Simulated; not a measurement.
# H6PbCI3N (CH3NH3PbI3): the dielectric response by several routes

Wanted: ε∞ of H6PbCI3N (CH3NH3PbI3) from perturbation theory and the RPA step of G0W0, with cost.

Program: an electronic-structure code. Level of theory: linear response on PBEsol, plane waves, PAW. Results are calculated unless marked as measured.

The structure was built from a prototype and need not be the compound's stable phase.

In doubt: the program warns that the response may not be converged on this k-mesh (step 2), which bears on dielectric and field responses.

### Step 1. Set-up

The cell holds 12 atoms: 1 C, 1 N, 6 H, 1 Pb and 3 I. Cell: a = 6.201 Å, b = 6.271 Å, c = 6.109 Å, α = 90.1°, β = 89.9°, γ = 89.6°.

The structure was relaxed with PBEsol-D3(BJ). The runs that relaxed it are not among those shown. Spin-orbit coupling is left out unless a step names it. The default PAW set here is soft_2. Its files were made with PBE.

### Step 2. Response to a homogeneous field

ε∞ sets how strongly the crystal screens. Perturbation theory gives it with local fields and without a sum over empty bands.

This step: dielectric response by perturbation theory, PBEsol, plane waves, PAW.

File input.yaml:

```yaml
crystal:
  lattice:
    - [6.2011612532, 0.0214916833, 0.0032272617]
    - [0.0214916833, 6.2709941061, -0.0028709233]
    - [0.0032272617, -0.0028709233, 6.1090437724]
  atoms:
    - { symbol: C, position: [0.9112110935, 0.9576718953, 0.9996988103] }
    - { symbol: "N", position: [0.126346717, 0.0579547956, 0.0002658709] }
    - { symbol: H, position: [0.9323985377, 0.783606171, 0.9983685453] }
    - { symbol: H, position: [0.2162203099, 1.015149571, 0.8617758637] }
    - { symbol: H, position: [0.823409493, 0.0090650962, 0.8525145161] }
    - { symbol: H, position: [0.118950993, 0.2237687831, 0.0012519658] }
    - { symbol: H, position: [0.8233506839, 0.0072511031, 0.1477688963] }
    - { symbol: H, position: [0.2160093061, 1.0138886177, 0.1381943464] }
    - { symbol: Pb, position: [0.4884799531, 0.4861077303, 0.4999309968] }
    - { symbol: I, position: [0.4222418864, 0.5429610874, -2.66964e-05] }
    - { symbol: I, position: [0.4383537462, -0.0159519279, 0.5001482389] }
    - { symbol: I, position: [-0.0264469183, 0.4177691413, 0.4998244199] }
kpoints:
  mp_grid: { grid: [4, 4, 4] }
hamiltonian:
  xc: pbesol
scf:
  occupations: { method: fixed }
dielectric: {}
```

Launch:

```sh
$ dft run input.yaml --threads 3 --pin off --max-ram 92160MiB --backend cuda --events-out ev --progress --plain --runs-dir out --devices 1 --max-vram 13GiB  # rebuilt from the run's record
```

Numbers of over 12 decimals in the logs are rounded to 6 here.

The program printed:

```text
GPUs: using 1 of 1 available (devices: 1).
Engine: dft, x86_64-unknown-linux-gnu
Pseudopotentials: kind: paw
Pseudopotential: C, paw, valence charge 4, recommended cutoff 420 eV (normal), C.paw
Pseudopotential: N, paw, valence charge 5, recommended cutoff 420 eV (normal), N.paw
Pseudopotential: H, paw, valence charge 1, recommended cutoff 420 eV (normal), H.paw
Pseudopotential: Pb, paw, valence charge 14, recommended cutoff 420 eV (normal), Pb.paw
Pseudopotential: I, paw, valence charge 17, recommended cutoff 420 eV (normal), I.paw
Functional definition: PBEsol
  exchange = pbesol_x
  correlation = pbesol_c
device memory: the entry about to start is reckoned to put 4.0 GiB on a device that reports 39.7 GiB free (of which the cap on the GPU budget leaves the run 13.0 GiB)
GPU FFT provider: cuFFT
GPU libraries: cuBLAS 13.8.2, cuFFT 12.4.0, cuSOLVER 12.3.4
Crystal: 12 atoms, lattice volume = 237.562 Å³
Basis set: ecut = 420 eV, 4641 PW (Γ), exchange–correlation on 90×90×90 points (8 copies of the dense FFT grid, shifted against one another)
Bands: 52, of which v1, the nominal top of the filled ones, is band 40 counted from 1 (39 counted from 0)
Symmetry: 1 space group operations
k-points: 36 of 64 (time reversal used)
Non-local potential: C, projectors of the file, l = 0: 2, l = 1: 2, l = 2: 1
Non-local potential: N, projectors of the file, l = 0: 2, l = 1: 2, l = 2: 1
Non-local potential: H, projectors of the file, l = 0: 2, l = 1: 1
Non-local potential: Pb, projectors of the file, l = 0: 2, l = 1: 2, l = 2: 2, l = 3: 2
Non-local potential: I, projectors of the file, l = 0: 2, l = 1: 2, l = 2: 2, l = 3: 2
PAW form: soft (Blöchl's): semilocal exchange-correlation on the pseudo side does not see the compensation charge
PAW frozen core: C, regenerated for the run's functional, and the local potential with it (the file was generated under x = pbe(κ = 0.804, μ = 0.219515), c = pbe(β = 0.066725))
PAW frozen core: N, regenerated for the run's functional, and the local potential with it (the file was generated under x = pbe(κ = 0.804, μ = 0.219515), c = pbe(β = 0.066725))
PAW frozen core: Pb, regenerated for the run's functional, and the local potential with it (the file was generated under x = pbe(κ = 0.804, μ = 0.219515), c = pbe(β = 0.066725))
PAW frozen core: I, regenerated for the run's functional, and the local potential with it (the file was generated under x = pbe(κ = 0.804, μ = 0.219515), c = pbe(β = 0.066725))
PAW one-centre angular grid: C, 110 points (default); XC on 64 Gauss nodes
PAW one-centre angular grid: N, 110 points (default); XC on 64 Gauss nodes
PAW one-centre angular grid: H, 110 points (default); XC on 64 Gauss nodes
PAW one-centre angular grid: Pb, 590 points (default); XC on 64 Gauss nodes
PAW one-centre angular grid: I, 590 points (default); XC on 64 Gauss nodes
Initial density: superposition of atomic densities (neutral atoms: chi_scale 0, normalization atom), corrected by the library's trained network
Initial wavefunctions: pseudopotential atomic-orbital guess
GPU buffer pool allocated for 91125 grid points (all kernels)
GPU transforms: local potential and band sums: pruned to the plane-wave sphere, on 45×45×45
Functional: x = pbesol(κ = 0.804, μ = 0.123457), c = pbesol(β = 0.046)
SCF iter   1: F=—  HF=-34775.615755 eV  |F-HF|=—  |Δ(HF+E_count)|=         —  Δρ=3.28e-3  dr2=2.00e-2  ethr=1.77e-3  ⟨swp⟩=5.5  Hψ=6676  notcnv=0  defer=339
preconditioner: auto → Resta (q_TF=auto, 2.276 Å⁻¹)  ε∞=2.5  [insulator: Δε(μ)=1.676 eV  Ē_g=13.475 eV  n_scr=48 (ndim 8)  ℏωp=16.7 eV  f_vac=0.145  ε∞_Penn≈2.5]
SCF iter   2: F=—  HF=-34775.611063 eV  |F-HF|=—  |Δ(HF+E_count)|=   4.69e-3  Δρ=1.67e-3  dr2=5.11e-3  ethr=2.51e-5  ⟨swp⟩=3.2  Hψ=3297  notcnv=0  defer=360
SCF iter   3: F=—  HF=-34775.611378 eV  |F-HF|=—  |Δ(HF+E_count)|=   3.15e-4  Δρ=5.46e-4  dr2=6.78e-4  ethr=6.39e-6  ⟨swp⟩=2.2  Hψ=3160  notcnv=0  defer=360
SCF iter   4: F=—  HF=-34775.611394 eV  |F-HF|=—  |Δ(HF+E_count)|=   1.63e-5  Δρ=1.62e-4  dr2=6.37e-5  ethr=8.47e-7  ⟨swp⟩=2.8  Hψ=3621  notcnv=0  defer=360
SCF iter   5: F=—  HF=-34775.611132 eV  |F-HF|=—  |Δ(HF+E_count)|=   2.62e-4  Δρ=7.33e-5  dr2=1.24e-5  ethr=7.97e-8  ⟨swp⟩=2.0  Hψ=3108  notcnv=0  defer=358
SCF iter   6: F=—  HF=-34775.611597 eV  |F-HF|=—  |Δ(HF+E_count)|=   4.65e-4  Δρ=2.25e-5  dr2=1.35e-6  ethr=1.55e-8  ⟨swp⟩=2.0  Hψ=3111  notcnv=0  defer=352
SCF iter   7: F=—  HF=-34775.611599 eV  |F-HF|=—  |Δ(HF+E_count)|=   2.15e-6  Δρ=5.00e-6  dr2=8.84e-8  ethr=1.69e-9  ⟨swp⟩=2.0  Hψ=2563  notcnv=0  defer=353
SCF iter   8: F=—  HF=-34775.611600 eV  |F-HF|=—  |Δ(HF+E_count)|=   2.02e-7  Δρ=1.52e-6  dr2=7.57e-9  ethr=1.10e-10  ⟨swp⟩=2.4  Hψ=3275  notcnv=0  defer=355
SCF iter   9: F=—  HF=-34775.611600 eV  |F-HF|=—  |Δ(HF+E_count)|=   2.24e-8  Δρ=5.72e-7  dr2=7.75e-10  ethr=9.46e-12  ⟨swp⟩=2.0  Hψ=3104  notcnv=0  defer=356
SCF iter  10: F=-34775.611600 eV  HF=-34775.611600 eV  |F-HF|=4.37e-11  |Δ(HF+E_count)|=    0.00e0  Δρ=1.46e-7  dr2=5.76e-11  ethr=1.00e-12  ⟨swp⟩=17.8  Hψ=11648  notcnv=0
SCF 1 converged in 10 iterations: F = -34775.611600 eV  dr2 = 5.76e-11
  greatest PAW one-centre occupation: 0.999 electrons in one spin orbital (limit 2), on the I atom at site 9 (counted from 0), in its partial waves of l = 2
the response reads at least the filled bands of the reference SCF and the lowest empty band at each k-point, and that SCF's band table does not vouch for those bands. The notice of the band table in this run's record says why
device memory: the entry about to start is reckoned to put 0.1 GiB (of the 0.2 GiB reckoned in all, the device holds 0.1 GiB already) on a device that reports 38.8 GiB free (of which the cap on the GPU budget leaves the run 12.9 GiB)
device memory: the entry about to start is reckoned to put 2.8 GiB (of the 3.0 GiB reckoned in all, the device holds 0.1 GiB already) on a device that reports 38.8 GiB free (of which the cap on the GPU budget leaves the run 12.9 GiB)
DFPT response loops at Γ: preconditioner auto → Resta (q_TF=auto, 2.276 Å⁻¹)  ε∞=6.0 (no band partly filled); β = 1.00, the filter's whole step (`scf.mixing.beta` (0.50) is not read by the response loops at its default; to damp them type it under 1.00, their step now; it binds the ground state too); Broyden in place of MSR1
── the response to a field inside a basis, on 10×10×10 k-points: an SCF that follows is theirs, and a resumed run solves both again ──
device memory: the entry about to start is reckoned to put 3.3 GiB on a device that reports 42.2 GiB free (of which the cap on the GPU budget leaves the run 12.8 GiB)
GPU FFT provider: cuFFT
GPU libraries: cuBLAS 13.8.2, cuFFT 12.4.0, cuSOLVER 12.3.4
Bands: 41, of which v1, the nominal top of the filled ones, is band 40 counted from 1 (39 counted from 0)
k-points: 500 of 1000 (time reversal used)
Initial density: handed on by an earlier stage of this run
Initial wavefunctions: pseudopotential atomic-orbital guess (no wavefunctions were taken with the density)
GPU buffer pool allocated for 91125 grid points (all kernels)
GPU transforms: band sums: pruned to the plane-wave sphere, on 45×45×45
Eigensolver: Dense (500 Hₖ)
SCF iter   1: F=—  HF=-34775.557065 eV  |F-HF|=—  |Δ(HF+E_count)|=         —  Δρ=4.63e-4  dr2=4.35e-4  ethr=1.00e-1
preconditioner: auto → Resta (q_TF=auto, 2.276 Å⁻¹)  ε∞=3.5  [insulator: Δε(μ)=1.618 eV  Ē_g=10.547 eV  n_scr=48 (ndim 8)  ℏωp=16.7 eV  f_vac=0.139  ε∞_Penn≈3.5]
SCF iter   2: F=—  HF=-34775.557032 eV  |F-HF|=—  |Δ(HF+E_count)|=   3.36e-5  Δρ=2.38e-4  dr2=1.05e-4  ethr=5.43e-7
SCF iter   3: F=—  HF=-34775.557030 eV  |F-HF|=—  |Δ(HF+E_count)|=   1.92e-6  Δρ=2.53e-5  dr2=1.26e-6  ethr=1.31e-7
SCF iter   4: F=—  HF=-34775.557030 eV  |F-HF|=—  |Δ(HF+E_count)|=   4.04e-7  Δρ=8.20e-6  dr2=2.04e-7  ethr=1.58e-9
SCF iter   5: F=-34775.557030 eV  HF=-34775.557030 eV  |F-HF|=7.69e-9  |Δ(HF+E_count)|=   7.55e-8  Δρ=3.75e-6  dr2=3.15e-8  ethr=2.55e-10
SCF 1 converged in 5 iterations: F = -34775.557030 eV  dr2 = 3.15e-8
  greatest PAW one-centre occupation: 0.999 electrons in one spin orbital (limit 2), on the I atom at site 11 (counted from 0), in its partial waves of l = 2
device memory: the entry about to start is reckoned to put 0.1 GiB (of the 3.0 GiB reckoned in all, the device holds 2.9 GiB already) on a device that reports 33.5 GiB free (of which the cap on the GPU budget leaves the run 10.7 GiB)
DFPT response loops at Γ: preconditioner auto → Resta (q_TF=auto, 2.276 Å⁻¹)  ε∞=6.1 (no band partly filled); β = 1.00, the filter's whole step (`scf.mixing.beta` (0.50) is not read by the response loops at its default; to damp them type it under 1.00, their step now; it binds the ground state too); Broyden in place of MSR1
WARN: field response: inside a basis, on 10×10×10 points, no mesh in reach settles it: take ε∞, Z* and everything formed from them with what they may err, as stated (eps_inf_uncertainty, zstar_uncertainty_e), and compare with field_mesh: kpoints on a denser kpoints.mp_grid
SCF converged after 10 iterations
Free energy (F): -34775.611600 eV
Harris-Foulkes:  -34775.611600 eV  (|F-HF|=4.37e-11)
Internal energy: -34775.611600 eV  (E = F + TS)
E sigma→0 (E₀):  -34775.611600 eV
Fermi energy:    3.751250 eV
--- Per-component energies (eV) ---
  E_band       = -1438.281209
  E_kinetic    = 1159.566039
  E_local      = -8978.451119  (includes V_loc(G=0)·N_el)
  E_nonlocal   = 169.062092
  E_hartree    = 4272.836673
  E_xc         = -759.150820
  E_vxc        = -719.810933  (∫ρ·V_xc dr)
  E_paw        = -24685.475530  (= ΣΔE_a)
  E_vpaw       = -1614.313157  (= ΣTr[D̂ρ^β])
  E_aug_tail   = -0.007359  (compensation charges beyond the density's cutoff)
  E_ewald      = -5955.339319
  E_core_change = 1.347742  (= ΣΔE_core)
  E_smearing   = -0.000000  (= −TS)
  E_closure    = 0.000000  (closes the sum)
  Σ components = -34775.611600   (vs F -34775.611600, Δ=0.00e0)
--- Band table (eV; the first three rows and the last of 36) ---
  k-point 0: bands = [... 36 lower, 2.4573, 2.5052, 2.6697, 2.7550, 7.2962, 8.1066, 8.1141, 8.5089, ... 8 higher]
  k-point 1: bands = [... 36 lower, 2.4294, 2.5236, 2.6786, 2.7911, 7.5711, 7.7987, 8.1001, 8.7385, ... 8 higher]
  k-point 2: bands = [... 36 lower, 2.4986, 2.6143, 2.6896, 3.1372, 6.3426, 8.0032, 8.6806, 8.8449, ... 8 higher]
  k-point 35: bands = [... 36 lower, 2.7826, 3.0316, 3.0539, 3.7513, 5.4206, 5.5013, 5.7795, 8.1380, ... 8 higher]
--- Dielectric response (ions clamped): 3 representative field directions + reference, inside a basis on a mesh of 1000 k-points (Σ response iterations 18) ---
  ε∞ (high-frequency dielectric tensor):
        6.120913    -0.212344     0.001276
       -0.212344     5.924173    -0.001925
        0.001276    -0.001925     5.974078
  Born effective charges Z* (e; rows j = field, columns β = displacement):
    site 0:
         0.43046    0.16283    0.00025
         0.19358    0.05836    0.00025
         0.00106    0.00105   -0.03236
    site 1:
        -0.70714   -0.13083    0.00265
        -0.10475   -0.57994   -0.00288
         0.00396   -0.00113   -1.05918
    site 2:
         0.13626   -0.03786    0.00029
         0.00721    0.00017    0.00023
         0.00069   -0.00027    0.15000
    site 3:
         0.36350   -0.15710   -0.38339
        -0.14022    0.34508    0.02463
        -0.42666    0.03354    0.89677
    site 4:
         0.09869    0.03731    0.00421
         0.00973    0.13218    0.00604
         0.01458    0.01361    0.09409
    site 5:
         0.34201    0.23920   -0.00289
         0.18774    0.64382    0.00217
        -0.00284    0.00190    0.46500
    site 6:
         0.09947    0.03663   -0.00443
         0.00884    0.13336   -0.00392
        -0.01595   -0.01279    0.09196
    site 7:
         0.36280   -0.16024    0.38028
        -0.14018    0.34844   -0.02087
         0.42296   -0.03405    0.89232
    site 8:
         4.71397   -0.25912    0.00450
        -0.21320    4.35764   -0.00682
         0.00401   -0.00352    4.56686
    site 9:
        -0.63082   -0.05696   -0.00038
        -0.05872   -0.75289    0.00134
        -0.00244    0.00091   -4.31846
    site 10:
        -0.71509    0.20442    0.00116
        -0.00487   -4.05097    0.00203
         0.00180    0.00087   -1.03322
    site 11:
        -4.49413    0.12171   -0.00224
         0.25482   -0.63524   -0.00220
        -0.00116   -0.00011   -0.71378
  Z* charge neutrality: 1.496e-2 e pre-enforcement
  solved inside a basis spanned on kpoints, on 10×10×10 k-points, which do not settle them: ε∞ is read to err by 6.9e-2, Z* by 8.7e-2 e (field_mesh: kpoints solves on kpoints); Z* is corrected for what the basis lacks
```

Wall time 3.3 min (1 × NVIDIA H100 80GB HBM3 (shared by 6 runs) with 3 threads of AMD EPYC 7R13 (Zen 3), shared host); peak memory 19 GiB; 7.2 min of CPU time.

Numbers from this step:

| Item | Value |
| --- | --- |
| stated error of ε∞ | 0.069 |

One over ε∞ averages 0.17, under the quarter of exact exchange in PBE0, which by this rule of thumb may open the gap too far.

High-frequency dielectric tensor:

```
 6.12 -0.21  0.00
-0.21  5.92  0.00
 0.00  0.00  5.97
```

Born effective charge (e), principal values of the symmetric part by kind of site:

```
atom  atoms with these values    low  middle   high   mean
  C1                        1  -0.03   -0.01   0.50   0.15
  N2                        1  -1.06   -0.78  -0.51  -0.78
  H3                        1   0.00    0.14   0.15   0.10
  H4                        2   0.09    0.39   1.13   0.54
  H5                        2   0.08    0.09   0.15   0.11
  H6                        1   0.23    0.47   0.75   0.48
 Pb9                        1   4.24    4.57   4.83   4.55
 I10                        1  -4.32   -0.78  -0.61  -1.90
 I11                        1  -4.05   -1.03  -0.71  -1.93
 I12                        1  -4.50   -0.71  -0.63  -1.95
```

In full for I11:

```
-0.72  0.20  0.00
 0.00 -4.05  0.00
 0.00  0.00 -1.03
```

### Step 3. RPA screening from the G0W0 run

Now the one-shot GW correction: screening in the RPA, then the self-energy of the levels asked for.

This step: G0W0 on PBEsol, plane waves, PAW.

Edit input.yaml of step 2 so:

```diff
@@ -24,2 +24,7 @@
   occupations: { method: fixed }
-dielectric: {}
+gw:
+  n_empty_bands: 799
+  ecut_chi: 130.0
+  qp_bands: [v4, c4]
+  qp_kpoints: band_edges
+  screening: { model: contour_deformation }
```

The program printed:

```text
GPUs: using 1 of 1 available (devices: 1).
[...]
GPU FFT provider: cuFFT
GPU libraries: cuBLAS 13.8.2, cuFFT 12.4.0, cuSOLVER 12.3.4
Crystal: 12 atoms, lattice volume = 237.562 Å³
Basis set: ecut = 420 eV, 4641 PW (Γ)
Bands: 52, of which v1, the nominal top of the filled ones, is band 40 counted from 1 (39 counted from 0)
[... 1 set-up line as in the run before ...]
[...]
k-points: 36 of 64 (time reversal used)
[...]
0    44      8.5093    -4.2710    -3.6183    -8.1797  0.7915     8.8017     8.7997  root
[...]
35    41      5.4207    -8.8242    -3.2194   -12.3172  0.7795     5.6957     5.6944  root
    35    42      5.5014    -8.5868    -3.2715   -12.1589  0.7810     5.8037     5.8021  root
    35    43      5.7796    -8.9756    -3.2510   -12.5051  0.7780     6.0596     6.0581  root
    35    44      8.1381    -4.6060    -3.6858    -8.7559  0.7970     8.6067     8.6022  root
[key lines of the parts left out:]
SCF converged after 7 iterations
Free energy (F): -34775.611637 eV
Fermi energy:    3.751363 eV
```

Run time: 6 min. Hardware: 1 × NVIDIA H100 80GB HBM3 (shared by 6 runs) with 3 threads; peak memory 7.5 GiB; 9.7 min of CPU time.

This step gave:

```
bands summed                                 : 839
RPA ε∞ on this mesh (eigenvalues)            : 6.554, 6.558, 6.834
plane waves in the screening matrix          : 783
G0W0 gap on the mesh                         : 2.483 eV
k of the valence top                         : -0.5, -0.5, -0.5
k of the conduction bottom                   : -0.5, -0.5, -0.5
starting gap on the mesh                     : 1.669 eV
least direct G0W0 gap on the computed points : 2.483 eV
```

The gap on the mesh goes from 1.67 eV to 2.48 eV, a correction of +0.81 eV. Between the two edge states, bare exchange in place of the xc potential would open the gap by 4.48 eV, and correlation takes back 3.67 eV.

Mean over the mesh in bins of 0.25 1/Å. The static inverse dielectric function, diagonal by length of q+G:

```
length of q+G (Å⁻¹)  static inverse dielectric function, diagonal
               0.32                                         0.253
               0.56                                         0.328
               0.78                                         0.398
               1.01                                         0.468
               1.27                                         0.541
               1.51                                         0.606
               1.76                                         0.666
               2.01                                         0.721
               2.26                                         0.764
               2.50                                         0.800
               2.75                                         0.831
               3.01                                         0.857
               3.25                                         0.880
               3.50                                         0.900
               3.75                                         0.917
               4.00                                         0.931
               4.25                                         0.943
               4.50                                         0.953
               4.75                                         0.961
               5.00                                         0.968
               5.25                                         0.974
               5.50                                         0.979
               5.73                                         0.983
```

### Step 4. The values together

Times are wall times on 1 × NVIDIA H100 80GB HBM3 (shared by 6 runs) with 3 threads of AMD EPYC 7R13 (Zen 3), shared host, good to a factor of about two.

```
                                          method                             mesh  ε∞, low  middle  high  mean     time
perturbation theory (local fields and xc kernel)  4×4×4 (response on 1000 points)     5.79    5.97  6.26  6.01  3.3 min
           RPA with local fields, on the GW mesh                            4×4×4     6.55    6.56  6.83  6.65    6 min
```

### Step 5. Results

* perturbation theory (local fields and xc kernel): 5.79, 5.97, 6.26
* RPA with local fields, on the GW mesh: 6.55, 6.56, 6.83

What this shows: Mean Born effective charge: C1 0.15, N2 -0.78, H3 0.10, H4 0.54, H5 0.11, H6 0.48 e. The RPA values on the 4×4×4 mesh average 1.11 times those of perturbation theory (means 6.65 and 6.01). Without the xc kernel RPA should lie a little lower; it lies higher here. Perturbation theory sums its response on a denser mesh of its own, so the coarser sum of the GW run is the likely cause. Ions are clamped, so the lattice part of the static constant is not in these numbers.

[Paths, hosts, dates, memory and timing lines, banners, echoed tables and standing remarks are left out of the program output.]

[Logs are printed without paths, hosts, clocks, repeated set-up lines and the standing remarks that a program may print on its own settings, such as how far it seeks lower states.]

[Runs of the session that timed out or met a known fault of the program may be left out.]

[Cells called generated may have been cut or substituted from an entry of the Crystallography Open Database or the Materials Project.]

[Hosts, paths, dates, database ids (printed as entryN), source tags and the programs' standing remarks are cut or masked in the printed files.]
